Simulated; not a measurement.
# Simulated STM of Pt(111)-(2x1)-Pb surface alloy, part 2 of 3

Wanted: filled- and empty-state images of Pt(111)-(2x1)-Pb surface alloy.

Plane-wave DFT, PBE-D3(BJ), built-in PAW (the session's first sound run).

So far, work function, upper face (eV): step 2 (relaxation) 3.68.

### Step 3. Images and spectra

This step: plane-wave DFT, PBE-D3(BJ), built-in PAW; Tersoff-Hamann images.

In the Tersoff-Hamann model the current follows the density of the states between the Fermi level and the bias, at the tip's place. That density is a faint tail, so the mesh is dense, empty bands are added and converged tightly, and narrow windows give the spectrum.

input.yaml

```yaml
crystal:
  lattice:
    - [5.5437171645, 0.0, 0.0]
    - [1.3859292911, 2.4004999479, 0.0]
    - [0.0, 0.0, 24.2496391657]
  atoms:
    - { symbol: Pt, position: [0.0, 0.0, 0.3505206796] }
    - { symbol: Pt, position: [0.5, 0.0, 0.3505206796] }
    - { symbol: Pt, position: [0.16666667, 0.33333333, 0.4438504417] }
    - { symbol: Pt, position: [0.66666667, 0.33333333, 0.4438504417] }
    - { symbol: Pt, position: [0.3367695282, 0.6631429365, 0.5413797471] }
    - { symbol: Pt, position: [0.828273586, 0.6725224286, 0.5359133026] }
    - { symbol: Pt, position: [-0.0346714634, 0.0364840366, 0.6276765044] }
    - { symbol: Pb, position: [0.4666997402, 0.0344612043, 0.6632928429] }
kpoints:
  mp_grid: { grid: [12, 24, 1] }
hamiltonian:
  xc: pbe
  dispersion: d3bj
scf:
  occupations: { method: fermi_dirac, width: 0.05 }
  convergence: { dr2_threshold: 1.0e-09 }
  n_extra_bands: 18
efield:
  axis: 3
  dipole_correction: true
  ramp_position: 0.97
  ramp_width: 0.06
output:
  band_densities:
    - { e_range: [-0.05, 0] }
    - { e_range: [-0.4, 0] }
    - { e_range: [-1.2, 0] }
    - { e_range: [0, 0.05] }
    - { e_range: [0, 0.4] }
    - { e_range: [0, 1.2] }
    - { e_range: [-2.0, -1.8] }
    - { e_range: [-1.8, -1.6] }
    - { e_range: [-1.6, -1.4] }
    - { e_range: [-1.4, -1.2] }
    - { e_range: [-1.2, -1.0] }
    - { e_range: [-1.0, -0.8] }
    - { e_range: [-0.8, -0.6] }
    - { e_range: [-0.6, -0.4] }
    - { e_range: [-0.4, -0.2] }
    - { e_range: [-0.2, 0.0] }
    - { e_range: [0.0, 0.2] }
    - { e_range: [0.2, 0.4] }
    - { e_range: [0.4, 0.6] }
    - { e_range: [0.6, 0.8] }
    - { e_range: [0.8, 1.0] }
    - { e_range: [1.0, 1.2] }
    - { e_range: [1.2, 1.4] }
    - { e_range: [1.4, 1.6] }
    - { e_range: [1.6, 1.8] }
    - { e_range: [1.8, 2.0] }
  band_residual_tolerance: 0.0001
  dos: { projected: true, e_range: [-5, 4] }
  write_potential: true
  write_density: true
  volumetric_format: npy
```

Command:

```bash
$ dft run input.yaml --threads 4 --pin off --max-ram 6144MiB --backend cpu --events-out ev --progress --plain --runs-dir out
```

Numbers of over 12 decimals in the logs are rounded to 6 here.

The program printed:

```text
[...]
Crystal: 8 atoms, lattice volume = 322.707 Å³
Basis set: ecut = 420 eV, 6341 PW (Γ)
Bands: 88, of which v1, the nominal top of the filled ones, is band 70 counted from 1 (69 counted from 0)
Symmetry: 1 space group operations
[...]
k-points: 146 of 288 (time reversal used)
[...]
SCF iter   1: F=—  HF=-99570.153818 eV  |F-HF|=—  |Δ(HF+E_count)|=         —  Δρ=6.52e-3  dr2=1.09e0  ethr=1.77e-3  p=0.107 e·Å  D=5.99e-2 V/Å  ΔV_dip=-1.45 eV  dr2_dipole=3.27e-1  V_vac-E_F(+/−)=3.80/5.26 eV  ⟨swp⟩=7.9  Hψ=58653  notcnv=0  defer=691
[...]
SCF iter  13: F=-99570.137797 eV  HF=-99570.137797 eV  |F-HF|=1.89e-10  |Δ(HF+E_count)|=  3.06e-10  Δρ=2.69e-7  dr2=4.93e-10  ethr=1.00e-12  p=0.150 e·Å  D=8.39e-2 V/Å  ΔV_dip=-2.03 eV  dr2_dipole=5.84e-15  V_vac-E_F(+/−)=3.65/5.69 eV  ⟨swp⟩=17.8  Hψ=55753  notcnv=0
SCF 1 converged in 13 iterations: F = -99570.137797 eV  dr2 = 4.93e-10
[...]
SCF converged after 13 iterations
Free energy (F): -99570.137797 eV
[...]
Internal energy: -99570.043949 eV  (E = F + TS)
E sigma→0 (E₀):  -99570.090873 eV
Entropy (-TS):   -0.093847 eV (-11.731 meV/atom)
Fermi energy:    5.893077 eV
Dipole field:    D = 0.083857 V/Å  (p = 0.149551 e·Å, saw-weighted, corrected)
Work function:   Φ+ = 3.6527 eV   Φ− = 5.6862 eV
[...]
--- Band table (eV; the first three rows and the last of 146) ---
  k-point 0: bands = [... 66 lower, 5.6967, 5.7278, 5.8713, 5.8734, 6.0688, 6.0757, 6.2331, 6.4837, ... 14 higher]
  k-point 1: bands = [... 66 lower, 5.4436, 5.6644, 5.7271, 5.7910, 6.1021, 6.2112, 6.3480, 6.3759, ... 14 higher]
  k-point 2: bands = [... 66 lower, 5.3080, 5.4289, 5.6251, 5.7271, 5.8024, 6.1088, 6.2939, 6.8730, ... 14 higher]
  k-point 145: bands = [... 66 lower, 5.7191, 6.0720, 6.1327, 6.3312, 7.7269, 8.0189, 8.2765, 8.6941, ... 14 higher]
--- Band densities, each state counted as filled ---
  window                                       electrons  max residual (eV)  cut levels
  e_range: [-0.05, 0]                           0.513889             4.3e-6           0
  e_range: [-0.4, 0]                            4.881944             4.3e-6           0
  e_range: [-1.2, 0]                           12.875000             4.3e-6           0
  e_range: [0, 0.05]                            0.680556             9.9e-6           0
  e_range: [0, 0.4]                             3.750000             2.6e-5           0
  e_range: [0, 1.2]                             6.236111             4.9e-5           0
  e_range: [-2, -1.8]                           2.354167             2.7e-6           0
  e_range: [-1.8, -1.6]                         2.701389             2.7e-6           0
  e_range: [-1.6, -1.4]                         2.229167             3.0e-6           0
  e_range: [-1.4, -1.2]                         2.277778             2.9e-6           0
  e_range: [-1.2, -1]                           1.875000             2.7e-6           0
  e_range: [-1, -0.8]                           1.972222             3.0e-6           0
  e_range: [-0.8, -0.6]                         2.173611             3.1e-6           0
  e_range: [-0.6, -0.4]                         1.972222             3.1e-6           0
  e_range: [-0.4, -0.2]                         2.645833             3.1e-6           0
  e_range: [-0.2, 0]                            2.236111             4.3e-6           0
  e_range: [0, 0.2]                             2.277778             2.1e-5           0
  e_range: [0.2, 0.4]                           1.472222             2.6e-5           0
  e_range: [0.4, 0.6]                           0.923611             4.4e-5           0
  e_range: [0.6, 0.8]                           0.541667             2.6e-5           0
  e_range: [0.8, 1]                             0.555556             4.9e-5           0
  e_range: [1, 1.2]                             0.465278             4.7e-5           0
  e_range: [1.2, 1.4]                           0.708333             4.5e-5           0
  e_range: [1.4, 1.6]                           0.576389             4.2e-5           0
  e_range: [1.6, 1.8]                           0.520833             4.4e-5           0
  e_range: [1.8, 2]                             0.409722             3.3e-5           0
```

It took 3.4 min on 4 threads of Arm Neoverse V1, shared host; peak memory 3.9 GiB.

This step gave:

| Quantity | Value |
| --- | --- |
| energy at zero smearing | -99570.0909 eV |
| work function, upper face | 3.653 eV |
| work function, lower face | 5.686 eV |
| dipole along the normal | 0.1496 e·Å |
| decay constant at -0.05 V | 1.092 Å⁻¹ |
| decay constant at -0.4 V | 1.116 Å⁻¹ |
| decay constant at -1.2 V | 1.156 Å⁻¹ |
| decay constant at +0.05 V | 1.068 Å⁻¹ |
| decay constant at +0.4 V | 1.043 Å⁻¹ |
| decay constant at +1.2 V | 0.9737 Å⁻¹ |
| step between the vacuum levels | -2.034 eV |

Tip height over the top atom over a1 and a2. Constant current at the density 6.342e-07 e/Å^3, sample bias +0.05 V.

Ten even steps from '0' (3.85 Å) to '9' (4.74 Å):
```
01346789999998765310
01346789999998765310
01346789999998765310
01346789999998765310
01346789999998765310
01346789999998765310
01346789999998765310
01346789999998765310
01356789999998765310
01356789999998765310
01356789999998765310
01356789999998765310
01356789999998765310
01356789999998765310
01356789999998765310
01356789999998765310
01356789999998765310
01346789999998765310
01346789999998765310
01346789999998765310
```
Columns: a1 from 0 to 0.95; rows upwards: a2 from 0 to 0.95.

Tip height over the top atom over a1 and a2. Constant current at the density 3.312e-05 e/Å^3, sample bias +1.2 V.

Values in Å, 12 rows by 16 columns, each cell a mean:
```
4.21 4.27 4.36 4.46 4.55 4.61 4.66 4.68 4.67 4.65 4.60 4.53 4.42 4.33 4.24 4.19
4.21 4.27 4.36 4.45 4.55 4.61 4.65 4.68 4.67 4.65 4.60 4.53 4.43 4.33 4.24 4.19
4.21 4.27 4.36 4.45 4.55 4.61 4.65 4.67 4.67 4.64 4.60 4.53 4.43 4.33 4.24 4.19
4.20 4.27 4.36 4.46 4.55 4.61 4.65 4.67 4.67 4.64 4.59 4.53 4.43 4.33 4.24 4.19
4.20 4.27 4.36 4.46 4.55 4.61 4.65 4.67 4.66 4.64 4.59 4.52 4.42 4.33 4.24 4.19
4.20 4.27 4.37 4.46 4.55 4.61 4.65 4.67 4.66 4.64 4.59 4.52 4.42 4.33 4.24 4.19
4.20 4.27 4.37 4.46 4.56 4.61 4.65 4.67 4.66 4.64 4.59 4.52 4.42 4.33 4.24 4.19
4.20 4.27 4.37 4.46 4.56 4.62 4.66 4.67 4.67 4.64 4.59 4.52 4.42 4.33 4.24 4.19
4.20 4.27 4.37 4.46 4.56 4.62 4.66 4.68 4.67 4.64 4.59 4.52 4.42 4.32 4.24 4.19
4.21 4.27 4.37 4.46 4.56 4.62 4.66 4.68 4.67 4.64 4.59 4.52 4.42 4.32 4.24 4.19
4.21 4.27 4.36 4.46 4.56 4.62 4.66 4.68 4.67 4.64 4.59 4.52 4.42 4.32 4.24 4.19
4.21 4.27 4.36 4.46 4.55 4.62 4.66 4.68 4.68 4.65 4.60 4.53 4.42 4.33 4.24 4.19
```
Columns: a1 from 0 to 0.95; rows upwards: a2 from 0 to 0.95.

Tip height over the top atom over a1 and a2. Constant current at the density 6.500e-07 e/Å^3, sample bias -0.05 V.

Ten even steps from '_' (3.89 Å) to '@' (4.74 Å):
```
..--==**##%%@@@@@@@@@@@@%%##**==--..____
..--==**##%%@@@@@@@@@@@@%%##**==--..____
..--==**##%%@@@@@@@@@@@@%%##**==--..____
..--==**##%%@@@@@@@@@@@@%%##**==--..____
..--==**##%%@@@@@@@@@@@@%%##**==--..____
..--==**##%%@@@@@@@@@@@@%%##**==--..____
..--==**##%%@@@@@@@@@@@@%%##**==--..____
..--==**##%%@@@@@@@@@@@@%%##**==--..____
..--==**##%%@@@@@@@@@@@@%%##**==--..____
..--==**##%%@@@@@@@@@@@@%%##**==--..____
..--==**##%%@@@@@@@@@@@@%%##**==--..____
..--==**##%%@@@@@@@@@@@@%%##**==--..____
..--==**##%%@@@@@@@@@@@@%%##**==--..____
..--==**##%%@@@@@@@@@@@@%%##**==--..____
..--==**##%%@@@@@@@@@@@@%%##**==::..____
..--==**##%%@@@@@@@@@@@@%%##**==::..____
..--==**##%%@@@@@@@@@@@@%%##**==::..____
..--==**##%%@@@@@@@@@@@@%%##**==--..____
..--==**##%%@@@@@@@@@@@@%%##**==--..____
..--==**##%%@@@@@@@@@@@@%%##**==--..____
```
Columns: a1 from 0 to 0.95; rows upwards: a2 from 0 to 0.95.

Tip height over the top atom over a1 and a2. Constant current at the density 8.398e-06 e/Å^3, sample bias -1.2 V.

Ten even steps from '0' (4.12 Å) to '9' (4.70 Å):
```
02356789999987642100
02356789999987642100
02356789999987642100
02356789999987642100
02356789999987642100
02356789999987642100
02356789999987642100
02356789999987642100
02356789999987642100
02356789999987542100
02356789999987542100
02356789999987542100
02356789999987542100
02356889999987542100
02356889999987542100
02356889999987542100
02356789999987542100
02356789999987542100
02356789999987642100
02356789999987642100
```
Columns: a1 from 0 to 0.95; rows upwards: a2 from 0 to 0.95.

Density over a1 and a2. Constant height 4.5 Å over the top atom, sample bias +0.4 V.

Ten even steps from '0' (0.37 × 1e-5 e/Å³) to '9' (1.31 × 1e-5 e/Å³):
```
00124578999986532100
00124578999986532100
00124578999986532100
00124578999986532100
00124578999986532100
00124578999986532100
00124578999986532100
00124578999986532100
00124578999986532100
00124578999986532100
00124578999986532100
00124578999986532100
00124578999986532100
00124578999986532100
00124578999986532100
00124578999986532100
00124578999986532100
00124578999986532100
00124578999986532100
00124578999986532100
```
Columns: a1 from 0 to 0.95; rows upwards: a2 from 0 to 0.95.

Local density of states 4 A over the top atom against energy, zero at the Fermi level; values in e/(Å³ eV):

```
energy (eV)  mean over the cell  over Pb (atom 8)  over Pt (atom 7)
      -1.90              1.1e-5            1.5e-5            7.7e-6
      -1.70              1.4e-5            1.8e-5            1.1e-5
      -1.50              1.2e-5            1.2e-5            1.2e-5
      -1.30              1.1e-5            1.3e-5            8.7e-6
      -1.10              1.2e-5            1.6e-5            8.5e-6
      -0.90              1.7e-5            2.4e-5            1.2e-5
      -0.70              2.5e-5            4.5e-5            8.1e-6
      -0.50              2.5e-5            4.2e-5            1.1e-5
      -0.30              3.1e-5            5.6e-5            1.2e-5
      -0.10              2.5e-5            4.4e-5            9.2e-6
      -0.03              3.9e-5            7.0e-5            1.3e-5
       0.03              3.7e-5            6.9e-5            9.9e-6
       0.10              4.7e-5            8.1e-5            1.8e-5
       0.30              7.1e-5            1.2e-4            3.1e-5
       0.50              6.8e-5            1.0e-4            3.8e-5
       0.70              6.2e-5            9.2e-5            3.6e-5
       0.90              1.1e-4            1.8e-4            6.1e-5
       1.10              8.0e-5            1.2e-4            4.8e-5
       1.30              2.5e-4            3.7e-4            1.5e-4
       1.50              3.3e-4            4.4e-4            2.3e-4
       1.70              4.7e-4            5.9e-4            3.7e-4
       1.90              4.0e-4            4.8e-4            3.1e-4
```

States from 0 to 0.4 eV. The planar mean of the window's density by height over the top atom:

```
height over the top atom (Å)  planar mean of the window's density (e/Å³)
                        1.50                                     0.00302
                        1.75                                     0.00200
                        2.00                                     0.00128
                        2.25                                      8.0e-4
                        2.50                                      4.9e-4
                        2.75                                      3.0e-4
                        3.00                                      1.8e-4
                        3.25                                      1.1e-4
                        3.50                                      6.7e-5
                        3.75                                      4.0e-5
                        4.00                                      2.4e-5
                        4.25                                      1.4e-5
                        4.50                                      8.2e-6
                        4.75                                      4.8e-6
                        5.00                                      2.8e-6
                        5.25                                      1.7e-6
                        5.50                                      9.7e-7
                        5.75                                      5.7e-7
                        6.00                                      3.3e-7
                        6.25                                      1.9e-7
                        6.50                                      1.1e-7
                        6.75                                      6.6e-8
```

Projected DOS per atom over height of the atomic layer and energy from the Fermi level. Layers: Pt2 Pt2 Pt2 Pt Pb from below.

Ten even steps from '0' (0.15 states/eV) to '9' (2.19 states/eV), each cell a mean:
```
00001
00001
00002
00002
00002
00001
00002
00001
21222
68521
98621
76541
74560
85790
73780
74590
96581
96681
78791
57781
45671
45670
```
Columns: height of the atomic layer (Å) from 8.5 to 16.1 (not evenly spaced); rows upwards: energy from the Fermi level (eV) from -4.97 to 3.92.

Band density in the ca plane at fractional y = 0.000, with atoms of Pt and Pb within 0.2 Å of it.

Ten steps, logarithmic in the rise over the least value, from '0' (0.00 × 1e-2 Å⁻³) to '9' (3.23 × 1e-2 Å⁻³), each cell a mean:
```
79999621221111222136887643100000000000000000
68987424554223444326756642100000000000000000
45654235666335766523434432100000000000000000
22332136787436776521112221100000000000000000
35654236776425665421111111110000000000000000
58987324554213444211111122221000000000000000
68998512221111222111111222332100000000000000
78998510110001111111112332332100000000000000
68998412332111233211111232332100000000000000
46776324555323455421111123322100000000000000
23343135676424675421111122221000000000000000
33443135666423675421111211111000000000000000
56786324544312455422334322110000000000000000
78998512322101233225656642100000000000000000
89999620110001111126777643100000000000000000
```
Columns run along c (16.0 Å, from fractional 0.32 to 0.98 of the cell), rows up along a (5.5 Å). Atoms in or near the plane, at fractional coordinates: Pt at (0.35, 0.00), Pt at (0.35, 0.50), Pt at (0.63, 0.97), Pb at (0.66, 0.47).

Band density in the ca plane at fractional y = 0.000, with atoms of Pt and Pb within 0.2 Å of it.

Ten steps, logarithmic in the rise over the least value, from '0' (0.00 Å⁻³) to '9' (0.42 Å⁻³), each cell a mean:
```
89999621211001121126776542100000000000000000
67777413443112443225655532100000000000000000
34454224565324665312334321000000000000000000
22222135676324676421112211000000000000000000
34444224665314565321111111110000000000000000
67776413443112343211111122211000000000000000
79888621211001111111111212221000000000000000
79999620110000111101111112221000000000000000
68888512322101232211111222221000000000000000
45665224555312454321111222221000000000000000
22332135676413566421111112110000000000000000
23332125666413566421111111100000000000000000
46665314554312454322223321000000000000000000
78888622322101232214645532100000000000000000
89999730110000111025767642100000000000000000
```
Columns run along c (16.0 Å, from fractional 0.32 to 0.98 of the cell), rows up along a (5.5 Å). Atoms in or near the plane, at fractional coordinates: Pt at (0.35, 0.00), Pt at (0.35, 0.50), Pt at (0.63, 0.97), Pb at (0.66, 0.47).

Band density in the ca plane at fractional y = 0.000, with atoms of Pt and Pb within 0.2 Å of it.

Ten steps, logarithmic in the rise over the least value, from '0' (0.00 × 1e-1 Å⁻³) to '9' (8.90 × 1e-1 Å⁻³), each cell a mean:
```
89999621222101222137887753100000000000000000
67887423444213444236777643100000000000000000
45554225665324665323555432100000000000000000
33332135776435676422233321100000000000000000
45554225665324665421122222110000000000000000
67887423443213444321111222221000000000000000
79999621222101222211111222321000000000000000
89999730111001111111112222332100000000000000
78888522333212333222211222331100000000000000
56665324555323455432111223321000000000000000
33333236776423566532111222211000000000000000
33433236676423566532222221110000000000000000
56776324555313455422444332100000000000000000
78898522333211233225666642100000000000000000
89999730111101111136877753100000000000000000
```
Columns run along c (16.0 Å, from fractional 0.32 to 0.98 of the cell), rows up along a (5.5 Å). Atoms in or near the plane, at fractional coordinates: Pt at (0.35, 0.00), Pt at (0.35, 0.50), Pt at (0.63, 0.97), Pb at (0.66, 0.47).

By hand: a state at energy E under a flat barrier decays with κ = 0.512 √(barrier in eV) Å⁻¹. For the window at +0.05 V the mean barrier is 3.65 − (+0.03) = 3.63 eV, so κ = 0.98 Å⁻¹ for states at the zone centre; the fit gives 1.07 Å⁻¹. It is larger, as for states with momentum along the surface, which decay faster.

Over the biases and setpoints the corrugation runs from 0.50 to 1.5 Å.

(Continued in part 3 of 3.)

[Logs are printed without paths, hosts, clocks, repeated set-up lines and the standing remarks that a program may print on its own settings, such as how far it seeks lower states.]

[Hosts, paths, dates, database ids (printed as entryN), source tags and the programs' standing remarks are cut or masked in the printed files.]
